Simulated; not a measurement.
# In2O (model cell, started as cuprite): a soft mode frozen in

Which phase does In2O (model cell, started as cuprite) fall into along its unstable mode, and how much energy does it gain?

Main program and level: unnamed code; DFT PBEsol, scalar-relativistic, plane waves, PAW.

The structure was built from a prototype and need not be the compound's stable phase.

## (1) The starting structure

The structure is cubic, space group Pn-3m (No. 224). Conventional cell: a = 5.024 Å, b = 5.024 Å, c = 5.024 Å, α = 90.00°, β = 90.00°, γ = 90.00°. Nearest to O lie 4 In at 2.18 Å. In has 2 O at 2.18 Å nearest. Farther neighbours and most contacts between anions are not listed.

## (2) Phonons on a q mesh

The cell comes from relaxations at this level that are not shown. Stability and thermal properties need the whole zone. Linear response on a 2×2×2 q mesh gives force constants as far as a supercell of that size would.

input.yaml reads:

```yaml
crystal:
  lattice:
    - [5.0239327562, 0.0, 0.0]
    - [0.0, 5.0239327562, 0.0]
    - [0.0, 0.0, 5.0239327562]
  atoms:
    - { symbol: O, position: [0.0, 0.0, 0.0] }
    - { symbol: O, position: [0.5, 0.5, 0.5] }
    - { symbol: In, position: [0.25, 0.25, 0.25] }
    - { symbol: In, position: [0.75, 0.75, 0.25] }
    - { symbol: In, position: [0.75, 0.25, 0.75] }
    - { symbol: In, position: [0.25, 0.75, 0.75] }
kpoints:
  mp_grid: { grid: [8, 8, 8] }
hamiltonian:
  xc: pbesol
scf:
  occupations: { method: methfessel_paxton, width: 0.2 }
output:
  eigenvalues: true
phonons:
  method: dfpt
  qmesh: [2, 2, 2]
  temperatures: { t_max: 1000, t_step: 50 }
  qpath:
    path:
      - [[0.0, 0.0, 0.0], [0.0, 0.5, 0.0], [0.5, 0.5, 0.0], [0.0, 0.0, 0.0], [0.5, 0.5, 0.5], [0.0, 0.5, 0.0]]
      - [[0.5, 0.5, 0.5], [0.5, 0.5, 0.0]]
    npoints: 10
```

Launch:

```console
dft run input.yaml --threads 8 --pin off --max-ram 14336MiB --backend cpu --events-out ev --progress --plain --runs-dir out
```

Numbers of over 12 decimals in the logs are rounded to 6 here.

The program printed:

```text
Warning: phonons: the dynamical matrix that this run interpolates holds no multipole term above the dipole-dipole one, and a site of this crystal is no centre of inversion, so its interpolated transverse optical and acoustic branches and sound speeds can stay off near Gamma, and the density of states and the thermodynamics with them. What a run solves at a wave vector of phonons.qpoints, Gamma apart, where the deck admits one, is free of this, and under fd what a larger phonons.supercell samples
Engine: dft, x86_64-unknown-linux-gnu
Pseudopotentials: kind: paw
Pseudopotential: O, paw, valence charge 6, recommended cutoff 420 eV (normal), O.paw
Pseudopotential: In, paw, valence charge 13, recommended cutoff 420 eV (normal), In.paw
Functional definition: PBEsol
  exchange = pbesol_x
  correlation = pbesol_c
Crystal: 6 atoms, lattice volume = 126.804 Å³
Basis set: ecut = 420 eV, 2517 PW (Γ), exchange–correlation on 72×72×72 points (8 copies of the dense FFT grid, shifted against one another)
Bands: 39, of which v1, the nominal top of the filled ones, is band 32 counted from 1 (31 counted from 0)
Symmetry: 48 space group operations
k-points: 35 of 512
Non-local potential: O, projectors of the file, l = 0: 2, l = 1: 2, l = 2: 1
Non-local potential: In, projectors of the file, l = 0: 2, l = 1: 2, l = 2: 2, l = 3: 2
PAW form: soft (Blöchl's): semilocal exchange-correlation on the pseudo side does not see the compensation charge
PAW frozen core: O, regenerated for the run's functional, and the local potential with it (the file was generated under x = pbe(κ = 0.804, μ = 0.219515), c = pbe(β = 0.066725))
PAW frozen core: In, regenerated for the run's functional, and the local potential with it (the file was generated under x = pbe(κ = 0.804, μ = 0.219515), c = pbe(β = 0.066725))
PAW one-centre angular grid: O, 110 points (default); XC on 64 Gauss nodes
PAW one-centre angular grid: In, 590 points (default); XC on 64 Gauss nodes
Initial density: superposition of atomic densities (neutral atoms: chi_scale 0, normalization atom), corrected by the library's trained network
Initial wavefunctions: pseudopotential atomic-orbital guess
Functional: x = pbesol(κ = 0.804, μ = 0.123457), c = pbesol(β = 0.046)
SCF iter   1: F=—  HF=-23220.107093 eV  |F-HF|=—  |Δ(HF+E_count)|=         —  Δρ=1.05e-2  dr2=1.05e-1  ethr=1.77e-3  ⟨swp⟩=7.0  Hψ=5558  notcnv=0
preconditioner: auto → Kerker (q_TF=auto, 2.434 Å⁻¹)  [metal: Δε(μ)=0.031 eV  Ē_g=14.279 eV  σ=0.200 eV  W_gap=0.13  n_scr=26 (ndim 8)  ℏωp=26.4 eV  f_vac=0.000  D(μ)=2.59/eV (n_scr^D=18)]
SCF iter   2: F=—  HF=-23220.084540 eV  |F-HF|=—  |Δ(HF+E_count)|=   2.26e-2  S|Δr|=    0.00e0  Δρ=4.43e-3  dr2=1.99e-2  ethr=1.64e-4  ⟨swp⟩=2.0  Hψ=2751  notcnv=0
SCF iter   3: F=—  HF=-23220.081403 eV  |F-HF|=—  |Δ(HF+E_count)|=   3.14e-3  S|Δr|=    0.00e0  Δρ=1.16e-3  dr2=1.60e-3  ethr=3.11e-5  ⟨swp⟩=3.0  Hψ=2514  notcnv=0
SCF iter   4: F=—  HF=-23220.081311 eV  |F-HF|=—  |Δ(HF+E_count)|=   9.22e-5  S|Δr|=    0.00e0  Δρ=1.69e-4  dr2=3.99e-5  ethr=2.49e-6  ⟨swp⟩=1.2  Hψ=1497  notcnv=0
SCF iter   5: F=—  HF=-23220.081315 eV  |F-HF|=—  |Δ(HF+E_count)|=   4.47e-6  S|Δr|=    0.00e0  Δρ=3.74e-5  dr2=1.62e-6  ethr=6.24e-8  ⟨swp⟩=2.1  Hψ=2446  notcnv=0
SCF iter   6: F=—  HF=-23220.081315 eV  |F-HF|=—  |Δ(HF+E_count)|=   1.66e-7  S|Δr|=    0.00e0  Δρ=9.71e-6  dr2=1.73e-7  ethr=2.53e-9  ⟨swp⟩=2.5  Hψ=2437  notcnv=0
SCF iter   7: F=—  HF=-23220.081315 eV  |F-HF|=—  |Δ(HF+E_count)|=   3.94e-8  S|Δr|=    0.00e0  Δρ=2.79e-6  dr2=1.17e-8  ethr=2.70e-10  ⟨swp⟩=2.5  Hψ=2160  notcnv=0
SCF iter   8: F=—  HF=-23220.081315 eV  |F-HF|=—  |Δ(HF+E_count)|=  8.73e-10  S|Δr|=    0.00e0  Δρ=7.53e-7  dr2=9.22e-10  ethr=1.83e-11  ⟨swp⟩=2.3  Hψ=2345  notcnv=0
SCF iter   9: F=—  HF=-23220.081315 eV  |F-HF|=—  |Δ(HF+E_count)|=  1.42e-10  S|Δr|=    0.00e0  Δρ=1.36e-7  dr2=3.12e-11  ethr=1.44e-12  ⟨swp⟩=2.1  Hψ=2338  notcnv=0
SCF iter  10: F=-23220.081315 eV  HF=-23220.081315 eV  |F-HF|=3.64e-12  |Δ(HF+E_count)|=  3.64e-12  S|Δr|=    0.00e0  Δρ=3.52e-8  dr2=2.80e-12  ethr=1.00e-12  ⟨swp⟩=9.7  Hψ=6128  notcnv=0
SCF 1 converged in 10 iterations: F = -23220.081315 eV  dr2 = 2.80e-12
  greatest PAW one-centre occupation: 0.986 electrons in one spin orbital (limit 2), on the In atom at site 2 (counted from 0), in its partial waves of l = 2
Initial density: read from a saved state, or passed on in memory by an earlier SCF of this step, an earlier step, the calling program or the single point that the run made first
iter 1 solved again at ethr=1.68e-8 eV; its pass at ethr=3.10e-3 eV (dr2=1.07e-5 eV) is discarded
SCF iter   1: F=—  HF=-23220.081312 eV  |F-HF|=—  |Δ(HF+E_count)|=         —  Δρ=2.28e-7  dr2=3.72e-11  ethr=1.68e-8  ⟨swp⟩=3.5  Hψ=9546  notcnv=0
eigensolver tolerance schedule: the retry pair's looser diagonalisation over-reported the residual by 288201.45 of it (diagonalisation noise at an unbounded share of the residual, at the tolerance the schedule requests for it); recorded, not acted on — ethr = c·dr2/N_el stays at c = 1.0e-1
preconditioner: auto → Kerker (q_TF=auto, 2.434 Å⁻¹)  [metal: Δε(μ)=0.078 eV  Ē_g=14.386 eV  σ=0.200 eV  W_gap=0.32  n_scr=26 (ndim 8)  ℏωp=26.4 eV  f_vac=0.000  D(μ)=2.52/eV (n_scr^D=18)]
SCF iter   2: F=—  HF=-23220.081315 eV  |F-HF|=—  |Δ(HF+E_count)|=   3.46e-6  S|Δr|=    0.00e0  Δρ=1.49e-7  dr2=2.04e-11  ethr=1.00e-12  ⟨swp⟩=3.1  Hψ=3440  notcnv=0
SCF iter   3: F=-23220.081315 eV  HF=-23220.081315 eV  |F-HF|=1.09e-11  |Δ(HF+E_count)|=    0.00e0  S|Δr|=    0.00e0  Δρ=9.40e-8  dr2=8.66e-12  ethr=1.00e-12  ⟨swp⟩=4.1  Hψ=3981  notcnv=0
SCF 2 converged in 3 iterations: F = -23220.081315 eV  dr2 = 8.66e-12
phonons: the bands overlap, so this run is a metal and interpolates without the dipole-dipole term. If the crystal is really an insulator or semiconductor, its LO-TO splitting is missing
NSCF: frozen V_eff on 35 k-points
NSCF: frozen V_eff on 150 k-points
DFPT response loops at q = (0, 0, 0) (fractional): preconditioner auto → Kerker (q_TF=auto, 2.434 Å⁻¹) (partly filled bands, converged f_vac=0.000); β = 1.00, the filter's whole step (`scf.mixing.beta` (0.50) is not read by the response loops under this deck's `scf.mixing.preconditioner`; to damp them name `kerker` or `kerker_dos`, under which they read `scf.mixing.beta`, and type it under 1.00, their step now; both keys bind the ground state too); Broyden in place of MSR1
NSCF: frozen V_eff on 520 k-points
DFPT response loops at q = (0, 0, -0.5) (fractional): mixed as the last ones told, above
NSCF: frozen V_eff on 520 k-points
DFPT response loops at q = (0, -0.5, -0.5) (fractional): mixed as the last ones told, above
NSCF: frozen V_eff on 300 k-points
DFPT response loops at q = (-0.5, -0.5, -0.5) (fractional): mixed as the last ones told, above
SCF converged after 10 iterations
Stability not checked: this state was not tested for a lower state beside it, because cold or Methfessel-Paxton smearing, or corrected tetrahedra, fill the levels in a way that the test cannot read (fill_not_monotonic; see scf.lower_state_search)
Free energy (F): -23220.081315 eV
Harris-Foulkes:  -23220.081315 eV  (|F-HF|=3.64e-12)
Internal energy: -23220.089060 eV  (E = F + TS)
E sigma→0 (E₀):  -23220.083252 eV
Entropy (-TS):   0.007744 eV (1.291 meV/atom)
Fermi energy:    8.846321 eV
--- Per-component energies (eV) ---
  E_band       = -163.598250
  E_kinetic    = 1318.491186
  E_local      = -5409.655601  (includes V_loc(G=0)·N_el)
  E_nonlocal   = 1574.548197
  E_hartree    = 2109.865780
  E_xc         = -995.265216
  E_vxc        = -580.900799  (∫ρ·V_xc dr)
  E_paw        = -16643.297020  (= ΣΔE_a)
  E_vpaw       = -1285.817587  (= ΣTr[D̂ρ^β])
  E_aug_tail   = 0.004834  (compensation charges beyond the density's cutoff)
  E_ewald      = -5175.795405
  E_core_change = 1.014186  (= ΣΔE_core)
  E_smearing   = 0.007744  (= −TS)
  E_closure    = -0.000000  (closes the sum)
  Σ components = -23220.081315   (vs F -23220.081315, Δ=0.00e0)
--- Band table (eV; the first three rows and the last of 35) ---
  k-point 0: bands = [... 28 lower, 3.9810, 7.0398, 7.0398, 10.2000, 10.2000, 10.2000, 12.3530, 12.3530, ... 3 higher]
  k-point 1: bands = [... 28 lower, 4.2981, 7.1549, 7.2714, 10.0001, 10.1113, 10.1113, 11.7973, 12.2075, ... 3 higher]
  k-point 2: bands = [... 28 lower, 4.9540, 7.4958, 7.5365, 9.9080, 9.9080, 9.9297, 10.7599, 11.9247, ... 3 higher]
  k-point 34: bands = [... 28 lower, 8.0979, 8.1364, 8.1364, 8.1364, 8.5423, 8.5423, 8.5423, 10.9316, ... 3 higher]
--- Phonons (Γ-DFPT): 2 representative perturbations + reference (Σ response iterations 7) ---
  ASR residual: 1.409e-5 → 0.000e0 eV/Å²; symmetrization residual: 3.128e-6 eV/Å²
  ASR residual per site (eV/Å²): 1.41e-5 1.41e-5 4.28e-6 4.28e-6 4.28e-6 4.28e-6
  Γ frequencies (cm⁻¹): -86.65 -86.65 -86.65 -80.65 -80.65 -80.65 -79.78 -79.78 0.00 0.00 0.00 179.08 179.08 179.08 215.06 314.06 314.06 314.06
--- Phonons (arbitrary-q DFPT): 4 irreducible q on the 2×2×2 mesh ---
  q = [0.0000, 0.0000, 0.0000] (star 1, of the zone-centre solve; hermiticity 1.27e-6, symmetrization 1.03e-12): -86.65 -86.65 -86.65 -80.65 -80.65 -80.65 -79.78 -79.78 -0.00 -0.00 0.00 179.08 179.08 179.08 215.06 314.06 314.06 314.06
  q = [0.0000, 0.0000, -0.5000] (star 3, 4 solved perturbations in 610 linear systems a pass and spin channel, the states on 260 of 512 k-point pairs; hermiticity 1.16e-6, symmetrization 2.01e-12): -208.70 -208.70 -91.73 -91.73 -80.63 -80.63 -60.82 -60.82 -40.59 -40.59 -32.16 -32.16 117.75 117.75 243.43 243.43 330.01 330.01
  q = [0.0000, -0.5000, -0.5000] (star 3, 4 solved perturbations in 610 linear systems a pass and spin channel, the states on 260 of 512 k-point pairs; hermiticity 1.50e-6, symmetrization 8.38e-13): -152.35 -152.35 -135.16 -135.16 -78.60 -78.60 -67.33 -67.33 41.00 41.00 53.74 53.74 54.80 54.80 218.48 218.48 346.01 346.01
  q = [-0.5000, -0.5000, -0.5000] (star 1, 2 solved perturbations in 225 linear systems a pass and spin channel, the states on 150 of 512 k-point pairs; hermiticity 9.41e-7, symmetrization 3.57e-12): -92.96 -92.96 -92.96 -82.87 -82.87 -82.87 -42.99 -42.99 61.33 61.33 61.33 175.89 175.89 175.89 222.17 347.50 347.50 347.50
  sum rule: each row above includes the acoustic sum rule's correction from the zone centre's row sums; it moved no ω² by more than (0.49 cm⁻¹)²
  mesh force constants: q→R imaginary residual 2.68e-17; ASR residual 1.409e-5 → 0.000e0 eV/Å²; symmetrization residual 7.994e-15 eV/Å²
  interpolated dispersion: 62 rows × 18 modes
  density of states and harmonic sums: on the 12×12×12 q-mesh, interpolated from the force constants of a 2×2×2 supercell (no non-analytic term)
  largest difference from the sums on the solved wave vectors: F 1.57e-1 eV, S 1.86e-4 and C_V 4.14e-5 eV/K
  zero-point energy: 0.091846 eV/cell   skipped modes (ω ≤ 0): 800, of them read as no rigid motion or as one in doubt: 797 (9.542e0 modes/cell left out, lowest -208.70 cm⁻¹)   left out of the sums: 5.30e-1 of the cell's modes: C_V's classical limit lies that fraction below 3 k_B per atom; for a crystal, a wire or a layer, F and S can be off by more, and a phonons.interpolated_qmesh denser along its periods is the remedy for the sampling
```

It took 2.2 min on 8 threads of Intel Xeon Platinum 8488C (Sapphire Rapids), shared host; peak memory 3.5 GiB.

In the SCF lines HF is the Harris–Foulkes energy and dr2 the Hartree energy of the density residual, in eV; the loop may stop once dr2 is under the threshold and the program's other checks hold. Hψ counts applications of the Hamiltonian.

This step gave:

| Property | Result |
| --- | --- |
| volume per atom | 21.13 Å³ |
| gap on the k-mesh | 0 eV |
| sum-rule residual before enforcement | 1.41e-5 eV/Å² |
| lowest frequency on the path | -208.7 cm⁻¹ |
| point group | m-3m |
| highest frequency on the path or at a solved wavevector | 348.1 cm⁻¹ |
| highest optical mode at the zone centre (no LO-TO term) | 314.1 cm⁻¹ |
| lowest optical zone-centre mode | -86.65 cm⁻¹ |
| lowest mode on the q mesh (acoustic modes at Γ apart) | -208.7 cm⁻¹ |

Frequencies (cm⁻¹) solved at each irreducible wavevector; negative means imaginary. Frequencies by wavevector, by row:

```tsv
q in reciprocal lattice units	star	mode 1	mode 2	mode 3	mode 4	mode 16	mode 17	mode 18
0 0 0	1	-86.7	-86.7	-86.7	-80.7	314.1	314.1	314.1
0 0 -0.5	3	-208.7	-208.7	-91.7	-91.7	243.4	330	330
0 -0.5 -0.5	3	-152.3	-152.3	-135.2	-135.2	218.5	346	346
-0.5 -0.5 -0.5	1	-93	-93	-93	-82.9	347.5	347.5	347.5
```

Interpolated from a 2×2×2 q mesh. The phonon branches at the labelled points (cm⁻¹):

```tsv
point	branch 1	branch 2	branch 3	branch 4	branch 15	branch 16	branch 17	branch 18
Γ	-87	-87	-87	-81	215	314	314	314
halfway	-136	-136	-87	-87	218	290	327	327
X	-209	-209	-92	-92	243	243	330	330
halfway	-194	-194	-100	-100	234	234	336	336
M	-152	-152	-135	-135	218	218	346	346
halfway	-176	-131	-106	-88	211	288	320	336
Γ	-87	-87	-87	-81	215	314	314	314
halfway	-149	-119	-119	-88	210	313	324	324
R	-93	-93	-93	-83	222	348	348	348
halfway	-160	-136	-106	-102	218	290	327	344
X	-209	-209	-92	-92	243	243	330	330
jump to R	-93	-93	-93	-83	222	348	348	348
halfway	-113	-113	-105	-81	217	292	348	348
M	-152	-152	-135	-135	218	218	346	346
```

Symmetry leaves 4 wavevectors to solve. The lowest mode among them, the acoustic zeros apart, lies at q = (0, 0, -0.5) and is imaginary, 208.7i cm⁻¹, so the energy falls along it.

## (3) The mode frozen in, largest atomic shift 0 Å

The mode followed lies at q = (0, 0, -0.5) with frequency 208.7i cm⁻¹ and is 2-fold degenerate, the softest among the wavevectors solved. At small amplitude the distorted cell has space group no. 95 by a symmetry search on the positions. The undistorted cell that holds it gives the zero of energy on the same k mesh.

System of this step: In2O (model cell, started as cuprite). It takes space group Pn-3m (No. 224, cubic). The conventional cell has a = 5.024 Å, b = 5.024 Å, c = 5.024 Å, α = 90.00°, β = 90.00°, γ = 90.00°. Nearest to O lie 4 In at 2.18 Å. Nearest to In lie 2 O at 2.18 Å. Farther neighbours and most contacts between anions are not listed.

input.yaml reads:

```yaml
crystal:
  lattice:
    - [5.0239327562, 0.0, 0.0]
    - [0.0, 5.0239327562, 0.0]
    - [0.0, 0.0, 10.0478655124]
  atoms:
    - { symbol: O, position: [0.0, 0.0, 0.0] }
    - { symbol: O, position: [0.0, 0.0, 0.5] }
    - { symbol: O, position: [0.5, 0.5, 0.25] }
    - { symbol: O, position: [0.5, 0.5, 0.75] }
    - { symbol: In, position: [0.25, 0.25, 0.125] }
    - { symbol: In, position: [0.25, 0.25, 0.625] }
    - { symbol: In, position: [0.75, 0.75, 0.125] }
    - { symbol: In, position: [0.75, 0.75, 0.625] }
    - { symbol: In, position: [0.75, 0.25, 0.375] }
    - { symbol: In, position: [0.75, 0.25, 0.875] }
    - { symbol: In, position: [0.25, 0.75, 0.375] }
    - { symbol: In, position: [0.25, 0.75, 0.875] }
kpoints:
  mp_grid: { grid: [8, 8, 4] }
hamiltonian:
  xc: pbesol
scf:
  occupations: { method: methfessel_paxton, width: 0.2 }
output:
  forces: true
  stress: true
  eigenvalues: true
```

The program printed:

```text
[...]
Crystal: 12 atoms, lattice volume = 253.607 Å³
Basis set: ecut = 420 eV, 5013 PW (Γ), exchange–correlation on 72×72×144 points (8 copies of the dense FFT grid, shifted against one another)
Bands: 77, of which v1, the nominal top of the filled ones, is band 64 counted from 1 (63 counted from 0)
Symmetry: 32 space group operations
[...]
k-points: 45 of 256
[...]
k-point 0: bands = [... 60 lower, 7.0398, 8.8007, 8.8007, 9.6450, 9.6450, 10.2000, 10.2000, 10.2000, ... 9 higher]
  k-point 1: bands = [... 60 lower, 7.2714, 8.0507, 9.7192, 9.7193, 9.7193, 10.0001, 10.1114, 10.1114, ... 9 higher]
  k-point 2: bands = [... 60 lower, 7.5365, 7.5365, 9.9081, 9.9081, 9.9081, 9.9081, 9.9298, 9.9298, ... 9 higher]
  k-point 44: bands = [... 60 lower, 8.3943, 8.3943, 8.3943, 8.3943, 8.8213, 8.8213, 8.8213, 8.8213, ... 9 higher]
[key lines of the parts left out:]
SCF converged after 7 iterations
Free energy (F): -46440.162631 eV
Fermi energy:    8.846346 eV
P = ⅓ Tr σ = -0.0019 GPa (-0.019 kbar)
```

Elapsed: 4.1 s, on 8 threads; peak memory 1.6 GiB; 30 s of CPU time.

This step gave:

```
pressure                         : -0.001851 GPa
energy from the undistorted cell : 0 meV/atom
```

The run ends at a pressure of 0.00 GPa.

## (4) The mode frozen in, largest atomic shift 0.22 Å

The atoms are moved along the unstable eigenvector, the largest shift by 0.22 Å, with the cell fixed.

input.yaml reads:

```yaml
crystal:
  lattice:
    - [5.0239327562, 0.0, 0.0]
    - [0.0, 5.0239327562, 0.0]
    - [0.0, 0.0, 10.0478655124]
  atoms:
    - { symbol: O, position: [-0.043790395, 0.0, 0.0] }
    - { symbol: O, position: [0.043790395, 0.0, 0.5] }
    - { symbol: O, position: [0.5, 0.543790395, 0.25] }
    - { symbol: O, position: [0.5, 0.456209605, 0.75] }
    - { symbol: In, position: [0.2516277097, 0.2483722903, 0.125] }
    - { symbol: In, position: [0.2483722903, 0.2516277097, 0.625] }
    - { symbol: In, position: [0.7516277097, 0.7483722903, 0.125] }
    - { symbol: In, position: [0.7483722903, 0.7516277097, 0.625] }
    - { symbol: In, position: [0.7483722903, 0.2483722903, 0.375] }
    - { symbol: In, position: [0.7516277097, 0.2516277097, 0.875] }
    - { symbol: In, position: [0.2483722903, 0.7483722903, 0.375] }
    - { symbol: In, position: [0.2516277097, 0.7516277097, 0.875] }
kpoints:
  mp_grid: { grid: [8, 8, 4] }
hamiltonian:
  xc: pbesol
scf:
  occupations: { method: methfessel_paxton, width: 0.2 }
output:
  forces: true
  stress: true
  eigenvalues: true
```

The program printed:

```text
[...]
Crystal: 12 atoms, lattice volume = 253.607 Å³
Basis set: ecut = 420 eV, 5013 PW (Γ), exchange–correlation on 72×72×144 points (8 copies of the dense FFT grid, shifted against one another)
Bands: 77, of which v1, the nominal top of the filled ones, is band 64 counted from 1 (63 counted from 0)
Symmetry: 8 space group operations
[...]
k-point 0: bands = [... 60 lower, 7.0854, 8.7650, 8.7650, 9.1305, 9.6540, 10.2567, 10.2567, 10.8172, ... 9 higher]
  k-point 1: bands = [... 60 lower, 7.2664, 8.0284, 9.2115, 9.6257, 9.7263, 10.1263, 10.2345, 10.6053, ... 9 higher]
  k-point 2: bands = [... 60 lower, 7.4779, 7.4779, 9.5698, 9.5698, 9.9127, 9.9127, 10.3787, 10.3787, ... 9 higher]
  k-point 44: bands = [... 60 lower, 8.2847, 8.2847, 8.3912, 8.3912, 8.7810, 8.7810, 9.0575, 9.0575, ... 9 higher]
[key lines of the parts left out:]
SCF converged after 8 iterations
Free energy (F): -46440.290193 eV
Fermi energy:    8.885718 eV
P = ⅓ Tr σ = 1.2948 GPa (12.948 kbar)
```

Run time: 6.1 s. Hardware: 8 threads; peak memory 1.4 GiB.

Numbers from this step:

* pressure: 1.295 GPa
* energy from the undistorted cell: -10.35 meV/atom

The energy, extrapolated to zero smearing, is -10.35 meV/atom against the undistorted cell.

The run ends at a pressure of 1.29 GPa, with forces up to 0.37 eV/Å.

## (5) Energy along the mode, all amplitudes (two of the runs are shown above)

An imaginary frequency means negative curvature, so the energy should fall and then rise again as anharmonic terms take over.

Numbers from this step:

```
depth at the lowest point sampled  : 10.35 meV/atom
largest atomic shift at that point : 0.22 Å
```

Table of energy from the parent by largest atomic shift:

```tsv
largest atomic shift (Å)	energy from the parent (meV/atom)
0.000	0
0.040	-0.672
0.080	-2.52
0.140	-6.39
0.220	-10.3
0.320	-7.10
0.450	20.0
```

Displacement at unit largest shift by atom:

```tsv
atom	x (Å)	y (Å)	z (Å)	size
O1	-1.00	0.00	0.00	1.00
O2	1.00	0.00	0.00	1.00
O3	0.00	1.00	0.00	1.00
O4	0.00	-1.00	0.00	1.00
In5	0.04	-0.04	0.00	0.05
In6	-0.04	0.04	0.00	0.05
In7	0.04	-0.04	0.00	0.05
In8	-0.04	0.04	0.00	0.05
In9	-0.04	-0.04	0.00	0.05
In10	0.04	0.04	0.00	0.05
In11	-0.04	-0.04	0.00	0.05
In12	0.04	0.04	0.00	0.05
```

The lowest of the steps tried is at 0.22 Å, 10.3 meV/atom below the parent; the bottom of the well need not coincide with a step.

(Part 1 of 2 ends here.)

[Logs are printed without paths, hosts, clocks, repeated set-up lines and the standing remarks that a program may print on its own settings, such as how far it seeks lower states.]

[Hosts, paths, dates, database ids (printed as entryN), source tags and the programs' standing remarks are cut or masked in the printed files.]
